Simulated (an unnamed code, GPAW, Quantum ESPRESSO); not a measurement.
# PbO2: valence-band photoemission, part 4 of 7

Aim: the valence spectrum of PbO2 from He I to hard X-rays, and which orbitals make each feature.

unnamed code, Quantum ESPRESSO 7.5 and GPAW 26.7.0; DFT, PBE, plane-wave PAW, default files, scalar-relativistic (the session's first sound run).

So far. Step 2 (The base run): At this lattice the functional leaves a pressure of 8.9 GPa, which widens the bands against the functional's own equilibrium. Step 5 (The same cell in Quantum ESPRESSO): The run ends at a pressure of 8.43 GPa, with forces up to 0.055 eV/Å.

### 6. Quantum ESPRESSO: denser mesh

Level of this step: DFT, PBE, plane waves, ultrasoft GBRV pseudopotentials, scalar-relativistic (Quantum ESPRESSO).

The levels for the density of states are solved on the fixed potential, without another SCF cycle.

nscf.in

```
&control
  calculation = 'nscf'
  prefix = 'pes'
  outdir = './tmp'
  pseudo_dir = './pp'
  verbosity = 'high'
/
&system
  ibrav = 0
  nat = 6
  ntyp = 2
  ecutwfc = 40.0
  ecutrho = 200.0
  occupations = 'smearing'
  nbnd = 42
  smearing = 'fd'
  degauss = 0.00147
/
&electrons
  conv_thr = 3.6e-08
  mixing_beta = 0.5
  electron_maxstep = 120
  diago_full_acc = .true.
/
ATOMIC_SPECIES
Pb 207.2000 pb_pbe_v1.uspp.F.UPF
O 15.9990 o_pbe_v1.2.uspp.F.UPF
CELL_PARAMETERS angstrom
 4.957700000 0.000000000 0.000000000
 0.000000000 4.957700000 0.000000000
 0.000000000 0.000000000 3.387900000
ATOMIC_POSITIONS crystal
Pb 0.500000000 0.500000000 0.500000000
Pb 0.000000000 0.000000000 0.000000000
O 0.807200000 0.192800000 0.500000000
O 0.692800000 0.692800000 0.000000000
O 0.192800000 0.807200000 0.500000000
O 0.307200000 0.307200000 0.000000000
K_POINTS automatic
8 8 12 0 0 0
```

Started as:

```
OMP_NUM_THREADS=1 mpirun -n 4 pw.x -nk 4 -in nscf.in > nscf.out
```

What it wrote:

```text
[banner, memory and clock lines left out]
Program PWSCF v.7.5 starts

          URL

     Atomic positions and unit cell read from directory:
     ./tmp/pes.save/

     Message from routine setup:
     using ibrav=0 with symmetry is DISCOURAGED, use correct ibrav instead

     G-vector sticks info

     bravais-lattice index     =            0
     lattice parameter (alat)  =       9.3687  a.u.
     unit-cell volume          =     561.9371 (a.u.)^3
     number of atoms/cell      =            6
     number of atomic types    =            2
     number of electrons       =        52.00
     number of Kohn-Sham states=           42
     kinetic-energy cutoff     =      40.0000  Ry
     charge density cutoff     =     200.0000  Ry
     Exchange-correlation= SLA  PW   PBE  PBE
                           (   1   4   3   4   0   0   0)

     celldm(1)=   9.368695  celldm(2)=   0.000000  celldm(3)=   0.000000
     celldm(4)=   0.000000  celldm(5)=   0.000000  celldm(6)=   0.000000

     crystal axes: (cart. coord. in units of alat)
               a(1) = (   1.000000   0.000000   0.000000 )
               a(2) = (   0.000000   1.000000   0.000000 )
               a(3) = (   0.000000   0.000000   0.683361 )

     reciprocal axes: (cart. coord. in units 2 pi/alat)
               b(1) = (  1.000000  0.000000  0.000000 )
               b(2) = (  0.000000  1.000000  0.000000 )
               b(3) = (  0.000000  0.000000  1.463355 )

     PseudoPot. # 1 for Pb read from file:
     ./pp/pb_pbe_v1.uspp.F.UPF
     Pseudo is Ultrasoft + core correction, Zval = 14.0
     Generated by new atomic code, or converted to UPF format
     Using radial grid of  899 points,  6 beta functions with:
                l(1) =   0
                l(2) =   0
                l(3) =   1
                l(4) =   1
                l(5) =   2
                l(6) =   2
     Q(r) pseudized with  6 coefficients,  rinner =    1.000   1.000   1.000
                                                       1.000   1.000

     PseudoPot. # 2 for O  read from file:
     ./pp/o_pbe_v1.2.uspp.F.UPF
     Pseudo is Ultrasoft + core correction, Zval =  6.0
     Generated by new atomic code, or converted to UPF format
     Using radial grid of  737 points,  5 beta functions with:
                l(1) =   0
                l(2) =   0
                l(3) =   1
                l(4) =   1
                l(5) =   2
     Q(r) pseudized with  8 coefficients,  rinner =    0.900   0.900   0.900
                                                       0.900   0.900

     atomic species   valence    mass     pseudopotential
     Pb               14.00   207.20000     Pb( 1.00)
     O                 6.00    15.99900     O ( 1.00)

     16 Sym. Ops., with inversion, found ( 8 have fractional translation)

                                    s                        frac. trans.

      isym =  1     identity

 cryst.   s( 1) = (     1          0          0      )
                  (     0          1          0      )
                  (     0          0          1      )

 cart.    s( 1) = (  1.0000000  0.0000000  0.0000000 )
                  (  0.0000000  1.0000000  0.0000000 )
                  (  0.0000000  0.0000000  1.0000000 )

      isym =  2     180 deg rotation - cart. axis [0,0,1]

 cryst.   s( 2) = (    -1          0          0      )
                  (     0         -1          0      )
                  (     0          0          1      )

 cart.    s( 2) = ( -1.0000000  0.0000000  0.0000000 )
                  (  0.0000000 -1.0000000  0.0000000 )
                  (  0.0000000  0.0000000  1.0000000 )

      isym =  3     180 deg rotation - cart. axis [0,1,0]

 cryst.   s( 3) = (    -1          0          0      )    f =(  0.5000000 )
                  (     0          1          0      )       (  0.5000000 )
                  (     0          0         -1      )       (  0.5000000 )

 cart.    s( 3) = ( -1.0000000  0.0000000  0.0000000 )    f =(  0.5000000 )
                  (  0.0000000  1.0000000  0.0000000 )       (  0.5000000 )
                  (  0.0000000  0.0000000 -1.0000000 )       (  0.3416806 )

      isym =  4     180 deg rotation - cart. axis [1,0,0]

 cryst.   s( 4) = (     1          0          0      )    f =(  0.5000000 )
                  (     0         -1          0      )       (  0.5000000 )
                  (     0          0         -1      )       (  0.5000000 )

 cart.    s( 4) = (  1.0000000  0.0000000  0.0000000 )    f =(  0.5000000 )
                  (  0.0000000 -1.0000000  0.0000000 )       (  0.5000000 )
                  (  0.0000000  0.0000000 -1.0000000 )       (  0.3416806 )

      isym =  5     180 deg rotation - cart. axis [1,1,0]

 cryst.   s( 5) = (     0          1          0      )
                  (     1          0          0      )
                  (     0          0         -1      )

 cart.    s( 5) = (  0.0000000  1.0000000  0.0000000 )
                  (  1.0000000  0.0000000  0.0000000 )
                  (  0.0000000  0.0000000 -1.0000000 )

      isym =  6     180 deg rotation - cart. axis [1,-1,0]

 cryst.   s( 6) = (     0         -1          0      )
                  (    -1          0          0      )
                  (     0          0         -1      )

 cart.    s( 6) = (  0.0000000 -1.0000000  0.0000000 )
                  ( -1.0000000  0.0000000  0.0000000 )
                  (  0.0000000  0.0000000 -1.0000000 )

      isym =  7      90 deg rotation - cart. axis [0,0,-1]

 cryst.   s( 7) = (     0         -1          0      )    f =(  0.5000000 )
                  (     1          0          0      )       (  0.5000000 )
                  (     0          0          1      )       (  0.5000000 )

 cart.    s( 7) = (  0.0000000  1.0000000  0.0000000 )    f =(  0.5000000 )
                  ( -1.0000000  0.0000000  0.0000000 )       (  0.5000000 )
                  (  0.0000000  0.0000000  1.0000000 )       (  0.3416806 )

      isym =  8      90 deg rotation - cart. axis [0,0,1]

 cryst.   s( 8) = (     0          1          0      )    f =(  0.5000000 )
                  (    -1          0          0      )       (  0.5000000 )
                  (     0          0          1      )       (  0.5000000 )

 cart.    s( 8) = (  0.0000000 -1.0000000  0.0000000 )    f =(  0.5000000 )
                  (  1.0000000  0.0000000  0.0000000 )       (  0.5000000 )
                  (  0.0000000  0.0000000  1.0000000 )       (  0.3416806 )

      isym =  9     inversion

 cryst.   s( 9) = (    -1          0          0      )
[...]
cart.    s( 9) = ( -1.0000000  0.0000000  0.0000000 )
[...]
isym = 10     inv. 180 deg rotation - cart. axis [0,0,1]

[...]
0.0000   0.0000

          k = 0.0000 0.0000 0.1219 (  2417 PWs)   bands (ev):

    -9.8313  -9.7243  -8.2361  -8.2361  -7.0893  -6.8722  -6.6686  -6.6641
    -6.6641  -6.5488  -6.5153  -6.4680  -6.4680  -4.3791   0.3263   5.0556
     5.1760   5.1760   5.6654   6.3869   7.1582   7.5735   7.5735   7.9384
     7.9384   8.3653   8.4883  12.9432  14.7186  14.7186  17.6243  19.0578
    19.1480  19.2372  19.7015  19.7015  20.4624  20.5406  22.4012  23.8746
    26.2675  26.2675

     occupation numbers
     1.0000   1.0000   1.0000   1.0000   1.0000   1.0000   1.0000   1.0000
[...]
0.0000   0.0000

          k = 0.0000 0.0000 0.2439 (  2385 PWs)   bands (ev):

[...]
25.1731  25.1731

     occupation numbers
[...]
0.0000   0.0000

          k = 0.0000 0.0000 0.3658 (  2425 PWs)   bands (ev):

[...]
24.2869  24.2869

     occupation numbers
[...]
0.0000   0.0000

          k = 0.0000 0.0000 0.4878 (  2413 PWs)   bands (ev):

[...]
23.6681  23.6681

     occupation numbers
[...]
0.0000   0.0000

          k = 0.0000 0.0000 0.6097 (  2385 PWs)   bands (ev):

[...]
23.3167  23.3167

     occupation numbers
[...]
0.0000   0.0000

          k = 0.0000 0.0000-0.7317 (  2372 PWs)   bands (ev):

[...]
23.2053  23.2053

     occupation numbers
[...]
0.0000   0.0000

          k = 0.0000 0.1250 0.0000 (  2411 PWs)   bands (ev):

[...]
occupation numbers
[...]
k = 0.0000 0.1250 0.1219 (  2415 PWs)   bands (ev):

[...]
occupation numbers
[...]
k = 0.0000 0.1250 0.2439 (  2408 PWs)   bands (ev):

[...]
occupation numbers
[...]
k = 0.0000 0.1250 0.3658 (  2415 PWs)   bands (ev):

[...]
occupation numbers
[...]
k = 0.0000 0.1250 0.4878 (  2412 PWs)   bands (ev):

[...]
occupation numbers
[...]
k = 0.0000 0.1250 0.6097 (  2401 PWs)   bands (ev):

[...]
occupation numbers
[...]
k = 0.0000 0.1250-0.7317 (  2388 PWs)   bands (ev):

[...]
occupation numbers
[...]
k = 0.0000 0.2500 0.0000 (  2423 PWs)   bands (ev):

[...]
occupation numbers
[...]
k = 0.0000 0.2500 0.1219 (  2412 PWs)   bands (ev):

[...]
occupation numbers
[...]
k = 0.0000 0.2500 0.2439 (  2415 PWs)   bands (ev):

[...]
k = 0.0000 0.2500 0.3658 (  2421 PWs)   bands (ev):

[...]
k = 0.0000 0.2500-0.7317 (  2384 PWs)   bands (ev):

[...]
k = 0.0000 0.3750-0.7317 (  2398 PWs)   bands (ev):

[...]
k = 0.0000-0.5000 0.0000 (  2382 PWs)   bands (ev):

[...]
k = 0.0000-0.5000 0.1219 (  2392 PWs)   bands (ev):

[...]
k = 0.0000-0.5000 0.2439 (  2422 PWs)   bands (ev):

[...]
k = 0.0000-0.5000 0.3658 (  2408 PWs)   bands (ev):

[...]
k = 0.0000-0.5000 0.4878 (  2390 PWs)   bands (ev):

[...]
k = 0.0000-0.5000 0.6097 (  2398 PWs)   bands (ev):

[...]
k = 0.0000-0.5000-0.7317 (  2380 PWs)   bands (ev):

[...]
k = 0.1250 0.1250-0.7317 (  2388 PWs)   bands (ev):

[...]
k = 0.1250 0.2500-0.7317 (  2390 PWs)   bands (ev):

[...]
k = 0.1250 0.3750-0.7317 (  2394 PWs)   bands (ev):

[...]
k = 0.1250-0.5000 0.0000 (  2398 PWs)   bands (ev):

[...]
k = 0.1250-0.5000 0.1219 (  2394 PWs)   bands (ev):

[...]
k = 0.1250-0.5000 0.2439 (  2402 PWs)   bands (ev):

[...]
k = 0.1250-0.5000 0.3658 (  2400 PWs)   bands (ev):

[...]
k = 0.1250-0.5000 0.4878 (  2394 PWs)   bands (ev):

[...]
k = 0.1250-0.5000 0.6097 (  2390 PWs)   bands (ev):

[...]
k = 0.1250-0.5000-0.7317 (  2384 PWs)   bands (ev):

[...]
k = 0.2500 0.2500-0.7317 (  2380 PWs)   bands (ev):

[...]
k = 0.2500 0.3750 0.4878 (  2401 PWs)   bands (ev):

[...]
k = 0.2500 0.3750 0.6097 (  2396 PWs)   bands (ev):

[...]
k = 0.2500 0.3750-0.7317 (  2388 PWs)   bands (ev):

[...]
k = 0.2500-0.5000 0.0000 (  2406 PWs)   bands (ev):

[...]
k = 0.2500-0.5000 0.1219 (  2398 PWs)   bands (ev):

[...]
k = 0.2500-0.5000 0.2439 (  2390 PWs)   bands (ev):

[...]
k = 0.2500-0.5000 0.3658 (  2384 PWs)   bands (ev):

[...]
k = 0.2500-0.5000 0.4878 (  2394 PWs)   bands (ev):

[...]
k = 0.2500-0.5000 0.6097 (  2396 PWs)   bands (ev):

[...]
k = 0.2500-0.5000-0.7317 (  2404 PWs)   bands (ev):

[...]
k = 0.3750 0.3750 0.0000 (  2398 PWs)   bands (ev):

[...]
k = 0.3750 0.3750 0.1219 (  2398 PWs)   bands (ev):

[...]
k = 0.3750 0.3750 0.2439 (  2394 PWs)   bands (ev):

[...]
k = 0.3750 0.3750 0.3658 (  2389 PWs)   bands (ev):

[...]
k = 0.3750 0.3750 0.4878 (  2400 PWs)   bands (ev):

[...]
k = 0.3750 0.3750 0.6097 (  2407 PWs)   bands (ev):

[...]
k = 0.3750 0.3750-0.7317 (  2398 PWs)   bands (ev):

[...]
occupation numbers
[...]
k = 0.3750-0.5000 0.0000 (  2394 PWs)   bands (ev):

[...]
occupation numbers
[...]
k = 0.3750-0.5000 0.1219 (  2402 PWs)   bands (ev):

[...]
occupation numbers
[...]
k = 0.3750-0.5000 0.2439 (  2396 PWs)   bands (ev):

[...]
occupation numbers
[...]
k = 0.3750-0.5000 0.3658 (  2388 PWs)   bands (ev):

[...]
occupation numbers
[...]
0.0000   0.0000

          k = 0.3750-0.5000 0.4878 (  2390 PWs)   bands (ev):

[...]
24.4835  24.4835

     occupation numbers
[...]
0.0000   0.0000

          k = 0.3750-0.5000 0.6097 (  2408 PWs)   bands (ev):

[...]
24.3001  24.3001

     occupation numbers
[...]
0.0000   0.0000

          k = 0.3750-0.5000-0.7317 (  2412 PWs)   bands (ev):

[...]
24.2229  24.2229

     occupation numbers
[...]
1.0000   1.0000   1.0000   1.0000   1.0000   1.0000   1.0000   1.0000
     1.0000   1.0000   0.0000   0.0000   0.0000   0.0000   0.0000   0.0000
     0.0000   0.0000   0.0000   0.0000   0.0000   0.0000   0.0000   0.0000
     0.0000   0.0000

          k =-0.5000-0.5000 0.0000 (  2404 PWs)   bands (ev):

    -9.7746  -9.7746  -8.1429  -8.1429  -6.8964  -6.8964  -6.8547  -6.8547
    -6.5780  -6.5780  -6.4832  -6.4832  -5.7962  -5.7962   2.9116   2.9116
     5.2295   5.2295   5.8518   5.8518   6.8506   6.8506   7.8267   7.8267
     7.9660   7.9660  11.4596  11.4596  15.3591  15.3591  18.7759  18.7759
    19.1417  19.1417  20.3460  20.3460  20.6581  20.6581  21.8502  21.8502
    25.7969  25.7969
```

Numbers from this step:

```yaml
fermi_energy: 8.468 eV
```

(Part 4 of 7 ends here.)

[Logs are printed without paths, hosts, clocks, repeated set-up lines and the standing remarks that a program may print on its own settings, such as how far it seeks lower states.]

[Hosts, paths, dates, database ids (printed as entryN), source tags and the programs' standing remarks are cut or masked in the printed files.]

[Maps of the electrostatic potential energy from the unnamed code leave out the sawtooth potential of an applied field or a dipole correction, so their vacuum need not be flat; work functions include it.]

[Peak lists hold at most the 14 tallest peaks of each spectrum; further lines can be left out.]
